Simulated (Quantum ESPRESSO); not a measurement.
# Energy and gap at +3 % biaxial strain: 2H-CrTe2, 1 layer

**Set-up.** Quantum ESPRESSO 7.5 driven by ASE, PBE, GBRV ultrasoft, ESM (bc1); atomic heights clamped; cell area 10.500 Å² at zero strain.

| strain (%) | energy (meV a cell) | gap on the mesh (eV) |
| --- | --- | --- |
| −3 | 103.80 | 0.616 |
| −1.5 | 30.74 | 0.562 |
| 0 | 0.00 | 0.516 |
| +1.5 | 6.74 | 0.476 |

To predict: What are energy and gap at +3 %, and how stiff is the sheet?

By hand: About zero, E'' = (30.74 + 6.74 − 2 × 0.00)/1.5² = 16.66 meV per %² and E' = (6.74 − 30.74)/3 = −8.00 meV per %. With E = A K ε², where K = (C11 + C22)/2 + C12 (C11 + C12 for a hexagonal sheet), K = 16.66 × 10/(2 × 10.500) × 16.02 = 127 N/m. The parabola gives E(+3 %) = 0.00 + 3 × (−8.00) + 4.5 × 16.66 = 51.0 meV. Continuing the last slope, the gap is 2 × 0.476 − 0.516 = 0.436 eV.

What the calculation gave: E = 46.5 meV and the gap 0.443 eV. The parabola misses by +4.4 meV, too high, since bonds soften under tension. The gap's line misses by −0.007 eV.

Caveats: Clamped heights stiffen sheets with several planes. Semilocal gap, no spin-orbit coupling.

Measured cost: 3.9 min on 4 MPI ranks of Arm Neoverse V1, shared host (Quantum ESPRESSO, whole script of 5 runs, PBE, CrTe2, k-mesh 12×12×1, cutoff 40 Ry).
